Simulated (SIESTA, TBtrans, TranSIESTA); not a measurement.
# 2 layers of 1T-SnSe2 between Ca(111) leads, the lead typed as fcc: electron transport, part 3 of 5

Aim: how much does the transmission of 2 layers of 1T-SnSe2 between Ca(111) leads, the lead typed as fcc hang on the level of theory, and what does each level cost? The current runs along the third cell vector; the first and last atoms are layers of the leads.

SIESTA 5.4.2, TranSIESTA 5.4.2 and TBtrans 5.4.2; PBE, numerical atomic orbitals (DZP), PseudoDojo norm-conserving files converted to PSML; other levels are named step by step (the session's first sound run).

So far. Step 2 (Bulk run of the lead): SIESTA lists orbital radii in bohr. The longest on the lead's atoms, 8.41 bohr, is 4.45 Å, so two such orbitals overlap up to 8.90 Å; the nearest atoms of layers two apart are 12.95 Å apart. The projectors of the pseudopotentials let the Hamiltonian reach a little farther than the overlap. Step 3 (The junction at zero bias, case PBE, DZP): The open region is not held to a fixed charge; it ends 0.0055 electron under neutrality, which is small.

**4. Transmission at zero bias, case PBE, DZP**

This step: PBE, numerical atomic orbitals (DZP), PseudoDojo norm-conserving files converted to PSML; open system by non-equilibrium Green functions (TBtrans 5.4.2).

With the Hamiltonian fixed, the transmission follows on an energy grid along the real axis; no further self-consistency is needed.

File TBT.fdf:

```
TS.Voltage 0 eV
%block TBT.k
  14 0 0 0.0
  0 14 0 0.0
  0 0 1 0.0
%endblock TBT.k
%block TBT.Contour.line
  from -1.02 eV to 1.02 eV
  delta 0.04 eV
  method mid-rule
%endblock TBT.Contour.line
TBT.T.Bulk true
TBT.DOS.Gf true
TBT.T.Eig 0
TBT.Elecs.Eta 0.0001 eV
%include DEV.fdf
```

The run is started by

```
$ OMP_NUM_THREADS=1 mpirun -n 4 tbtrans TBT.fdf > dzp.tbt0.out
```

The program printed:

```text
[set-up: chosen lines alone; mixer, timer, moment and ruler lines and repeats of a warning are left out throughout]
                           *  WELCOME TO TBtrans  *
reinit: Reading from file TBT.fdf
reinit: System Label: DEV
tbt: Number of transport k-points = 100
tbt: Electronic temperature (reference)             =  300.0000 K
tbt: No applied bias
tbt:           >> Electrodes <<
tbt: >> Left
tbt:   Chemical shift                               =    0.000000 eV
tbt:   Electronic temperature                       =  300.000000 K
tbt:   Electrode self-energy imaginary Eta          =  0.1000E-03 eV
tbt: >> Right
tbt:   Chemical shift                               =    0.000000 eV
tbt:   Electronic temperature                       =  300.000000 K
tbt:   Electrode self-energy imaginary Eta          =  0.1000E-03 eV
ts:              >> TBtrans contour <<
 Left principal cell is perfect!
 Right principal cell is perfect!
Region (12): [A]-device
  [ 4 -- 15 ]
  [ 1 -- 3 ]
  [ 4 -- 5 ]
  [ 16 -- 18 ]
  [ 14 -- 15 ]
Region (6): [TRI] device region
tbt: [memory] sum of electrode and sparse: 2.466 MB
tbt: Estimated file size of DEV.TBT.nc: 4.268 MB
[...]
Currents (ensure entire Fermi function window):
Left -> Right, V [V] / I [A]:  0.00000     V /  0.00000     A
Left -> Right, V [V] / P [W]:  0.00000     V /  0.00000     W
```

It took 7.9 s on 4 MPI ranks of Intel Xeon Platinum 8488C (Sapphire Rapids), shared host; peak memory 0.18 GiB.

This step gave:

- transmission at the Fermi level: 0.2343
- open channels of the lead: 1.198
- conductance: 0.2247 G₀
- conductance per area: 1.32e14 S/m²

One spin. Table of transmission by energy, zero at the Fermi level:

energy (eV), transmission and a bar:
```
   -1.000      0.054 ###
   -0.920      0.094 #######
   -0.800      0.083 ######
   -0.720      0.110 #########
   -0.600      0.164 ##############
   -0.520      0.190 #################
   -0.440      0.149 #############
   -0.360      0.210 ###################
   -0.320      0.184 ################
   -0.240      0.255 ########################
   -0.200      0.318 ##############################
   -0.160      0.223 ####################
   -0.040      0.258 ########################
    0.000      0.234 ######################
    0.040      0.206 ###################
    0.160      0.217 ####################
    0.240      0.136 ############
    0.320      0.114 #########
    0.440      0.119 ##########
    0.520      0.166 ###############
    0.600      0.207 ###################
    0.720      0.160 ##############
    0.800      0.083 ######
    0.920      0.039 ##
    1.000      0.020
```

At the mean Fermi level; k in fractions of b1, b2. Transmission by k, the first 40 of 100 rows:

| k1 | k2 | weight | t |
| --- | --- | --- | --- |
| -0.4286 | -1.96e-17 | 0.0102 | 0.04615 |
| -0.3571 | -2.57e-17 | 0.0102 | 0.05969 |
| -0.2857 | -2.48e-17 | 0.0102 | 1.16e-9 |
| -0.2143 | -9.78e-18 | 0.0102 | 0.003206 |
| -0.1429 | -1.24e-17 | 0.0102 | 0.07158 |
| -0.07143 | -6.20e-18 | 0.0102 | 0.9933 |
| 0 | 0 | 0.005102 | 0.6505 |
| 0.5 | 2.76e-17 | 0.005102 | 0.037 |
| -0.4286 | 0.07143 | 0.0102 | 0.04273 |
| -0.3571 | 0.07143 | 0.0102 | 0.05999 |
| -0.2857 | 0.07143 | 0.0102 | 0.0347 |
| -0.2143 | 0.07143 | 0.0102 | 2.45e-8 |
| -0.1429 | 0.07143 | 0.0102 | 0.00902 |
| -0.07143 | 0.07143 | 0.0102 | 0.1464 |
| 0 | 0.07143 | 0.0102 | 0.9933 |
| 0.07143 | 0.07143 | 0.0102 | 0.9934 |
| 0.1429 | 0.07143 | 0.0102 | 0.1466 |
| 0.2143 | 0.07143 | 0.0102 | 0.009033 |
| 0.2857 | 0.07143 | 0.0102 | 2.45e-8 |
| 0.3571 | 0.07143 | 0.0102 | 0.03465 |
| 0.4286 | 0.07143 | 0.0102 | 0.06001 |
| 0.5 | 0.07143 | 0.0102 | 0.04276 |
| -0.4286 | 0.1429 | 0.0102 | 0.01181 |
| -0.3571 | 0.1429 | 0.0102 | 0.1689 |
| -0.2857 | 0.1429 | 0.0102 | 0.6215 |
| -0.2143 | 0.1429 | 0.0102 | 2.07e-4 |
| -0.1429 | 0.1429 | 0.0102 | 1.10e-4 |
| -0.07143 | 0.1429 | 0.0102 | 0.009021 |
| 0 | 0.1429 | 0.0102 | 0.07158 |
| 0.07143 | 0.1429 | 0.0102 | 0.1466 |
| 0.1429 | 0.1429 | 0.0102 | 0.07169 |
| 0.2143 | 0.1429 | 0.0102 | 0.009035 |
| 0.2857 | 0.1429 | 0.0102 | 1.10e-4 |
| 0.3571 | 0.1429 | 0.0102 | 2.07e-4 |
| 0.4286 | 0.1429 | 0.0102 | 0.6204 |
| 0.5 | 0.1429 | 0.0102 | 0.1692 |
| -0.4286 | 0.2143 | 0.0102 | 0.5278 |
| -0.3571 | 0.2143 | 0.0102 | 0.5276 |
| -0.2857 | 0.2143 | 0.0102 | 0.836 |
| -0.2143 | 0.2143 | 0.0102 | 0.006243 |

Mulliken DOS an atom, one spin over height of the atomic layer and energy from the Fermi level.

Values in states/eV, 22 rows by 12 columns, each cell a mean:
```
0.397 0.379 0.288 0.065 0.045 0.047 0.047 0.045 0.065 0.288 0.379 0.397
0.454 0.393 0.281 0.079 0.064 0.067 0.067 0.063 0.079 0.281 0.393 0.454
0.428 0.368 0.262 0.107 0.103 0.112 0.112 0.103 0.107 0.262 0.368 0.428
0.484 0.380 0.257 0.129 0.135 0.154 0.154 0.135 0.129 0.257 0.380 0.484
0.440 0.338 0.253 0.269 0.288 0.338 0.338 0.288 0.269 0.253 0.338 0.440
0.371 0.332 0.241 0.172 0.179 0.223 0.223 0.179 0.172 0.241 0.332 0.371
0.370 0.325 0.219 0.099 0.090 0.121 0.121 0.090 0.099 0.219 0.325 0.370
0.352 0.324 0.214 0.120 0.118 0.148 0.148 0.118 0.120 0.214 0.324 0.352
0.392 0.370 0.257 0.220 0.240 0.290 0.290 0.240 0.220 0.257 0.370 0.392
0.344 0.342 0.270 0.176 0.191 0.242 0.242 0.191 0.176 0.270 0.342 0.344
0.354 0.332 0.255 0.131 0.135 0.172 0.172 0.135 0.131 0.255 0.332 0.354
0.332 0.310 0.257 0.177 0.192 0.238 0.238 0.192 0.177 0.257 0.310 0.332
0.318 0.311 0.277 0.202 0.247 0.279 0.279 0.247 0.202 0.277 0.311 0.318
0.331 0.359 0.326 0.228 0.285 0.328 0.328 0.285 0.228 0.326 0.359 0.331
0.366 0.365 0.305 0.133 0.155 0.196 0.196 0.155 0.133 0.305 0.365 0.366
0.393 0.341 0.296 0.104 0.115 0.151 0.151 0.115 0.104 0.296 0.341 0.393
0.334 0.291 0.262 0.102 0.124 0.152 0.152 0.124 0.102 0.262 0.291 0.334
0.296 0.270 0.260 0.117 0.135 0.160 0.160 0.135 0.117 0.260 0.270 0.296
0.260 0.265 0.235 0.064 0.055 0.082 0.082 0.055 0.064 0.235 0.265 0.260
0.254 0.272 0.229 0.059 0.048 0.073 0.073 0.048 0.059 0.229 0.272 0.254
0.248 0.283 0.239 0.067 0.058 0.086 0.086 0.058 0.067 0.239 0.283 0.248
0.270 0.283 0.232 0.061 0.043 0.074 0.074 0.043 0.061 0.232 0.283 0.270
```
Columns: height of the atomic layer (Å) from 11.2 to 37.9 (not evenly spaced); rows upwards: energy from the Fermi level (eV) from -1 to 1.

One spin. Table of open channels of the lead by energy, zero at the Fermi level:

| energy (eV) | open channels of the lead |
| --- | --- |
| -1.000 | 0.994 |
| -0.920 | 0.984 |
| -0.880 | 1.01 |
| -0.800 | 0.955 |
| -0.720 | 1.05 |
| -0.640 | 1.08 |
| -0.600 | 1.14 |
| -0.520 | 1.08 |
| -0.440 | 1.11 |
| -0.360 | 1.14 |
| -0.320 | 1.08 |
| -0.240 | 1.11 |
| -0.160 | 1.17 |
| -0.120 | 1.14 |
| -0.040 | 1.20 |
| 0.000 | 1.20 |
| 0.040 | 1.26 |
| 0.120 | 1.20 |
| 0.160 | 1.12 |
| 0.240 | 1.12 |
| 0.320 | 1.06 |
| 0.360 | 1.06 |
| 0.440 | 1.15 |
| 0.520 | 0.984 |
| 0.600 | 1.11 |
| 0.640 | 1.17 |
| 0.720 | 1.35 |
| 0.800 | 1.29 |
| 0.880 | 1.35 |
| 0.920 | 1.41 |
| 1.000 | 1.29 |

One spin; device region. The density of states, device by energy, zero at the Fermi level; read off at these points:

| energy (eV) | density of states, device (states/eV) |
| --- | --- |
| -1.000 | 1.91 |
| -0.920 | 1.95 |
| -0.880 | 1.96 |
| -0.800 | 1.77 |
| -0.720 | 1.88 |
| -0.640 | 2.02 |
| -0.600 | 2.64 |
| -0.520 | 2.52 |
| -0.440 | 2.48 |
| -0.360 | 3.28 |
| -0.320 | 2.93 |
| -0.240 | 3.30 |
| -0.200 | 4.61 |
| -0.160 | 3.75 |
| -0.120 | 2.69 |
| -0.040 | 3.28 |
| 0.000 | 2.85 |
| 0.040 | 2.77 |
| 0.120 | 2.81 |
| 0.160 | 3.37 |
| 0.200 | 4.34 |
| 0.240 | 3.20 |
| 0.320 | 2.51 |
| 0.360 | 2.46 |
| 0.440 | 2.61 |
| 0.520 | 2.95 |
| 0.600 | 4.79 |
| 0.640 | 3.19 |
| 0.720 | 3.05 |
| 0.800 | 2.62 |
| 0.880 | 2.62 |
| 0.920 | 2.63 |
| 1.000 | 2.31 |

The conductance is 0.225 G0. By hand: With G0 = 2e²/h = 77.48 µS, G = 0.225 × 77.48 µS = 17.4 µS, a resistance of 57.4 kΩ a cell. Per area that is a resistance of 0.00758 Ω µm², or 6.17 fΩ m² once the contact resistance of the lead's 1.206 channels (thermal mean) is taken off.

**5. Self-consistent junction, 0 V, case basis TZP**

This step: PBE, numerical atomic orbitals (TZP), PseudoDojo norm-conserving files converted to PSML; open system by non-equilibrium Green functions (TranSIESTA 5.4.2).

Changed here: basis TZP. A smaller basis is cheaper as a rule and a larger one more complete; the conductance shows what that is worth. The electrode was run again at this level first.

File DEV.fdf:

```
SystemLabel DEV
NumberOfAtoms 18
NumberOfSpecies 3
%block ChemicalSpeciesLabel
  1 20 Ca
  2 34 Se
  3 50 Sn
%endblock ChemicalSpeciesLabel
LatticeConstant 1.0 Ang
%block LatticeVectors
  3.903229 0.000000 0.000000
  1.951615 3.380296 0.000000
  0.000000 0.000000 49.006708
%endblock LatticeVectors
AtomicCoordinatesFormat Ang
%block AtomicCoordinatesAndAtomicSpecies
  0.000000 0.000000 1.593487 1
  1.951615 1.126765 4.780460 1
  3.903229 2.253531 7.967434 1
  0.000000 0.000000 11.154407 1
  1.951615 1.126765 14.341381 1
  3.903229 2.253531 17.528354 1
  0.000000 0.000000 19.828354 2
  1.951615 1.126765 21.428354 3
  3.903229 2.253531 23.028354 2
  0.000000 0.000000 25.978354 2
  1.951615 1.126765 27.578354 3
  3.903229 2.253531 29.178354 2
  0.000000 0.000000 31.478354 1
  1.951615 1.126765 34.665328 1
  3.903229 2.253531 37.852301 1
  0.000000 0.000000 41.039275 1
  1.951615 1.126765 44.226248 1
  3.903229 2.253531 47.413222 1
%endblock AtomicCoordinatesAndAtomicSpecies
XC.Functional GGA
XC.Authors PBE
PAO.BasisSize TZP
PAO.EnergyShift 0.01 Ry
PAO.SplitNorm 0.15
Mesh.Cutoff 300 Ry
ElectronicTemperature 300 K
Spin non-polarized
MaxSCFIterations 200
SCF.MustConverge true
SCF.DM.Tolerance 0.002
SCF.H.Tolerance 0.03 eV
TS.SCF.DM.Tolerance 0.0001
TS.SCF.H.Tolerance 2.205e-04 Ry
SCF.Mixer.Method Pulay
SCF.Mixer.Weight 0.05
SCF.Mixer.History 10
WriteMullikenPop 1
%block kgrid.MonkhorstPack
  8 0 0 0.0
  0 8 0 0.0
  0 0 2 0.0
%endblock kgrid.MonkhorstPack
%block TS.Elecs
  Left
  Right
%endblock TS.Elecs
%block TS.Elec.Left
  HS ELEC.TSHS
  DM-init bulk
  chemical-potential Left
  semi-inf-direction -A3
  electrode-position 1
  bulk true
  Eta 0.0001 eV
  Out-of-core true
  tbt.Out-of-core false
%endblock TS.Elec.Left
%block TS.Elec.Right
  HS ELEC.TSHS
  DM-init bulk
  chemical-potential Right
  semi-inf-direction +A3
  electrode-position end -1
  bulk true
  Eta 0.0001 eV
  Out-of-core true
  tbt.Out-of-core false
%endblock TS.Elec.Right
%block TS.ChemPots
  Left
  Right
%endblock TS.ChemPots
%block TS.ChemPot.Left
  mu V/2
  contour.eq
    begin
      C-Left
      T-Left
    end
%endblock TS.ChemPot.Left
%block TS.Contour.C-Left
  part circle
  from -70.0 eV + V/2 to -10 kT + V/2
  points 40
  method g-legendre
%endblock TS.Contour.C-Left
%block TS.Contour.T-Left
  part tail
  from prev to inf
  points 10
  method g-fermi
%endblock TS.Contour.T-Left
%block TS.ChemPot.Right
  mu -V/2
  contour.eq
    begin
      C-Right
      T-Right
    end
%endblock TS.ChemPot.Right
%block TS.Contour.C-Right
  part circle
  from -70.0 eV - V/2 to -10 kT - V/2
  points 40
  method g-legendre
%endblock TS.Contour.C-Right
%block TS.Contour.T-Right
  part tail
  from prev to inf
  points 10
  method g-fermi
%endblock TS.Contour.T-Right
TS.Elecs.Neglect.Principal true
TS.Contours.Eq.Pole 2.5 eV
%block TS.Contours.nEq
  neq
%endblock TS.Contours.nEq
%block TS.Contour.nEq.neq
  part line
  from -|V|/2 - 5 kT to |V|/2 + 5 kT
  delta 0.02 eV
  method mid-rule
%endblock TS.Contour.nEq.neq
Diag.ParallelOverK true
SaveElectrostaticPotential true
DM.UseSaveDM true
SolutionMethod transiesta
TS.Voltage 0 eV
TS.SCF.dQ.Converge false
TS.Contours.nEq.Eta 0.005 eV
```

The run is started by

```
$ OMP_NUM_THREADS=1 mpirun -n 4 siesta DEV.fdf > tzp.scf0.out
```

The program printed:

```text
[...]
initatomlists: Number of atoms, orbitals, and projectors:     18   252   324
siesta: k-grid: Number of k-points = 77
ts: Voltage                                         =    0.0000 Volts
Attempting to read DM, EDM from TSDE file... Failed...
Attempting to read DM from file... Failed...
InitMesh: MESH = 36 x 36 x 512 = 663552
[...]
iscf     Eharris(eV)        E_KS(eV)     FreeEng(eV)     dDmax    Ef(eV) dHmax(eV)
[...]
ts-scf:    9   -32764.657735   -32764.671297   -32764.671297  0.001522 -3.531892  0.006928
[...]
ts-scf:   11   -32764.684583   -32764.674327   -32764.674327  0.000487 -3.531892  0.013516
ts-q:   151.749    29.736     0.255    29.736     0.255 -0.532E-02
ts-scf:   12   -32764.668223   -32764.671350   -32764.671350  0.000072 -3.531892  0.001388
[...]
SCF Convergence by DM+H criterion
max |DM_out - DM_in|         :     0.0000719595
max |H_out - H_in|      (eV) :     0.0013875430
     Q(TS) - Q(dev)          :    -0.0053248364
SCF cycle converged after 12 iterations
Total charge                  [Q]  :    211.99468
Excess charge                [dQ]  : -5.32484E-03
siesta:         Total =  -30106.637677
siesta:         Fermi =      -3.531892
Job completed
```

Run time: 75 s. Hardware: 4 MPI ranks; peak memory 1.1 GiB.

The open region is not held to a fixed charge; it ends 0.0053 electron under neutrality, which is small. The largest force on an atom between the electrode layers and over 3 Å from them is 2.2 eV/Å, so this geometry lies well off its minimum at this level.

**6. T(E) at 0 V, case basis TZP**

This step: PBE, numerical atomic orbitals (TZP), PseudoDojo norm-conserving files converted to PSML; open system by non-equilibrium Green functions (TBtrans 5.4.2).

TBT.fdf is that of step 4.

The run is started by

```
$ OMP_NUM_THREADS=1 mpirun -n 4 tbtrans TBT.fdf > tzp.tbt0.out
```

The program printed:

```text
[set-up: chosen lines alone; mixer, timer, moment and ruler lines and repeats of a warning are left out throughout]
                           *  WELCOME TO TBtrans  *
reinit: Reading from file TBT.fdf
reinit: System Label: DEV
tbt: Number of transport k-points = 100
tbt: Electronic temperature (reference)             =  300.0000 K
tbt: No applied bias
tbt:           >> Electrodes <<
tbt: >> Left
tbt:   Chemical shift                               =    0.000000 eV
tbt:   Electronic temperature                       =  300.000000 K
[...]
tbt:   Electronic temperature                       =  300.000000 K
tbt:   Electrode self-energy imaginary Eta          =  0.1000E-03 eV
ts:              >> TBtrans contour <<
 Left principal cell is perfect!
 Right principal cell is perfect!
Region (12): [A]-device
  [ 4 -- 15 ]
  [ 1 -- 3 ]
  [ 4 -- 5 ]
  [ 16 -- 18 ]
  [ 14 -- 15 ]
Region (5): [TRI] device region
tbt: [memory] sum of electrode and sparse: 3.383 MB
tbt: Estimated file size of DEV.TBT.nc: 4.968 MB
[...]
Currents (ensure entire Fermi function window):
Left -> Right, V [V] / I [A]:  0.00000     V /  0.00000     A
Left -> Right, V [V] / P [W]:  0.00000     V /  0.00000     W
```

Run time: 11 s. Hardware: 4 MPI ranks; peak memory 0.19 GiB.

One spin. The transmission by energy, zero at the Fermi level:

| energy (eV) | transmission |
| --- | --- |
| -1.000 | 0.0564 |
| -0.920 | 0.0966 |
| -0.800 | 0.109 |
| -0.720 | 0.111 |
| -0.600 | 0.165 |
| -0.560 | 0.203 |
| -0.520 | 0.191 |
| -0.440 | 0.149 |
| -0.320 | 0.208 |
| -0.240 | 0.257 |
| -0.200 | 0.315 |
| -0.160 | 0.210 |
| -0.040 | 0.256 |
| 0.000 | 0.238 |
| 0.040 | 0.210 |
| 0.160 | 0.240 |
| 0.240 | 0.130 |
| 0.320 | 0.108 |
| 0.440 | 0.119 |
| 0.520 | 0.188 |
| 0.600 | 0.222 |
| 0.720 | 0.153 |
| 0.800 | 0.0756 |
| 0.920 | 0.0364 |
| 1.000 | 0.0201 |

The conductance is 0.226 G0, 0.67 % over that of the case PBE, DZP. Per area that is a resistance of 0.00753 Ω µm², or 6.12 fΩ m² once the contact resistance of the lead's 1.207 channels (thermal mean) is taken off.

**7. The junction at zero bias, case functional LDA**

This step: LDA, numerical atomic orbitals (DZP), PseudoDojo norm-conserving files converted to PSML; open system by non-equilibrium Green functions (TranSIESTA 5.4.2).

Changed here: functional LDA. The functional moves the levels of the channel against the Fermi level. The electrode was run again at this level first.

DEV.fdf: that of step 5 with these lines changed.

```diff
@@ -35,5 +35,5 @@
 %endblock AtomicCoordinatesAndAtomicSpecies
-XC.Functional GGA
-XC.Authors PBE
-PAO.BasisSize TZP
+XC.Functional LDA
+XC.Authors PW92
+PAO.BasisSize DZP
 PAO.EnergyShift 0.01 Ry
```

The run is started by

```
$ OMP_NUM_THREADS=1 mpirun -n 4 siesta DEV.fdf > lda.scf0.out
```

The program printed:

```text
[...]
initatomlists: Number of atoms, orbitals, and projectors:     18   216   324
siesta: k-grid: Number of k-points = 77
ts: Voltage                                         =    0.0000 Volts
Attempting to read DM, EDM from TSDE file... Failed...
Attempting to read DM from file... Failed...
InitMesh: MESH = 36 x 36 x 512 = 663552
[...]
iscf     Eharris(eV)        E_KS(eV)     FreeEng(eV)     dDmax    Ef(eV) dHmax(eV)
[...]
ts-scf:   12   -32703.700009   -32703.705499   -32703.705499  0.000189 -3.598621  0.005224
[...]
ts-scf:   14   -32703.705039   -32703.705045   -32703.705045  0.000053 -3.598621  0.003255
ts-q:   151.793    29.778     0.211    29.778     0.211 -0.545E-02
ts-scf:   15   -32703.705762   -32703.705393   -32703.705393  0.000055 -3.598621  0.000777
[...]
SCF Convergence by DM+H criterion
max |DM_out - DM_in|         :     0.0000547934
max |H_out - H_in|      (eV) :     0.0007768322
     Q(TS) - Q(dev)          :    -0.0054505502
SCF cycle converged after 15 iterations
Total charge                  [Q]  :    211.99455
Excess charge                [dQ]  : -5.45055E-03
siesta:         Total =  -30074.336647
siesta:         Fermi =      -3.598621
Job completed
```

The job ended after 52 s (4 MPI ranks; peak memory 1 GiB).

The open region is not held to a fixed charge; it ends 0.0054 electron under neutrality, which is small. The largest force on an atom between the electrode layers and over 3 Å from them is 2.0 eV/Å, so this geometry lies well off its minimum at this level.

**8. Transmission at zero bias, case functional LDA**

This step: LDA, numerical atomic orbitals (DZP), PseudoDojo norm-conserving files converted to PSML; open system by non-equilibrium Green functions (TBtrans 5.4.2).

TBT.fdf is that of step 6.

The run is started by

```
$ OMP_NUM_THREADS=1 mpirun -n 4 tbtrans TBT.fdf > lda.tbt0.out
```

The program printed:

```text
[set-up: chosen lines alone; mixer, timer, moment and ruler lines and repeats of a warning are left out throughout]
                           *  WELCOME TO TBtrans  *
reinit: Reading from file TBT.fdf
reinit: System Label: DEV
tbt: Number of transport k-points = 100
tbt: Electronic temperature (reference)             =  300.0000 K
tbt: No applied bias
tbt:           >> Electrodes <<
tbt: >> Left
tbt:   Chemical shift                               =    0.000000 eV
tbt:   Electronic temperature                       =  300.000000 K
[...]
tbt:   Electronic temperature                       =  300.000000 K
tbt:   Electrode self-energy imaginary Eta          =  0.1000E-03 eV
ts:              >> TBtrans contour <<
 Left principal cell is perfect!
 Right principal cell is perfect!
Region (12): [A]-device
  [ 4 -- 15 ]
  [ 1 -- 3 ]
  [ 4 -- 5 ]
  [ 16 -- 18 ]
  [ 14 -- 15 ]
Region (6): [TRI] device region
tbt: [memory] sum of electrode and sparse: 2.463 MB
tbt: Estimated file size of DEV.TBT.nc: 4.268 MB
[...]
Currents (ensure entire Fermi function window):
Left -> Right, V [V] / I [A]:  0.00000     V /  0.00000     A
Left -> Right, V [V] / P [W]:  0.00000     V /  0.00000     W
```

Elapsed: 8.3 s, on 4 MPI ranks; peak memory 0.19 GiB.

One spin. Table of transmission by energy, zero at the Fermi level:

energy (eV), transmission and a bar:
```
   -1.000      0.070 #####
   -0.920      0.107 #########
   -0.800      0.124 ##########
   -0.720      0.111 #########
   -0.600      0.189 #################
   -0.560      0.208 ###################
   -0.520      0.191 #################
   -0.440      0.168 ###############
   -0.320      0.226 #####################
   -0.240      0.268 #########################
   -0.200      0.316 ##############################
   -0.160      0.233 ######################
   -0.040      0.274 ##########################
    0.000      0.239 ######################
    0.040      0.210 ###################
    0.160      0.277 ##########################
    0.240      0.155 ##############
    0.320      0.111 #########
    0.440      0.120 ##########
    0.520      0.161 ##############
    0.600      0.218 ####################
    0.720      0.156 ##############
    0.800      0.079 ######
    0.920      0.037 ##
    1.000      0.021
```

The conductance is 0.234 G0, 4.3 % over that of the case PBE, DZP. Per area that is a resistance of 0.00726 Ω µm², or 5.89 fΩ m² once the contact resistance of the lead's 1.240 channels (thermal mean) is taken off.

(Continued in part 4 of 5.)

[Logs are printed without paths, hosts, clocks, repeated set-up lines and the standing remarks that a program may print on its own settings, such as how far it seeks lower states.]

[Hosts, paths, dates, database ids (printed as entryN), source tags and the programs' standing remarks are cut or masked in the printed files.]

[The hand estimate by Mott's formula is printed only where it lies within 25 % of the full integral.]
